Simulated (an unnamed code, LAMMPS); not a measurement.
**What do other settings change for liquid hydrogen fluoride at 293 K (108 atoms)?**

Density of this cell: 1.01 g/cm³. The cell holds 108 atoms: 54 F and 54 H. Cell: a = 12.108 Å, b = 12.108 Å, c = 12.108 Å, α = 90.0°, β = 90.0°, γ = 90.0°. 54 hydrogen fluoride placed at random, at 1.01 g/cm³; overlaps pushed apart, then 10 ps at 393 K with a harmonic two-site HF with charges of 0.5 e and a 12-6 site on F. Snapshot after 20 ps at 293 K and fixed volume.

Geometry: as built.

Reference run: Kohn-Sham DFT, PBE, PAW (set soft_2), plane waves (unnamed code), cutoff 420 eV, Γ point, fixed occupations.

* r.m.s. force component: 0.8377 eV/Å
* pressure: 4.142 GPa
* gap (highest filled to lowest empty level): 7.331 eV
* SCF cycles: 9
* time: 12 s on 8 threads of Arm Neoverse V2, shared host

Variants, in no order:
A. functional r2SCAN (500 eV)
B. k-mesh 2×2×2
C. functional BLYP
D. JTH PAW set (1500 eV)

**Question.** Rank the variants by how far their forces lie from the reference's, least first.

B, C, D, A.

```csv
variant,"Δ force, r.m.s. (meV/Å)",share of r.m.s. force (%)
B. k-mesh 2×2×2,0.386,0.0461
C. functional BLYP,20.2,2.41
D. JTH PAW set (1500 eV),101,12.1
A. functional r2SCAN (500 eV),267,31.9
```

[Logs are printed without paths, hosts, clocks, repeated set-up lines and the standing remarks that a program may print on its own settings, such as how far it seeks lower states.]

[Hosts, paths, dates, database ids (printed as entryN), source tags and the programs' standing remarks are cut or masked in the printed files.]
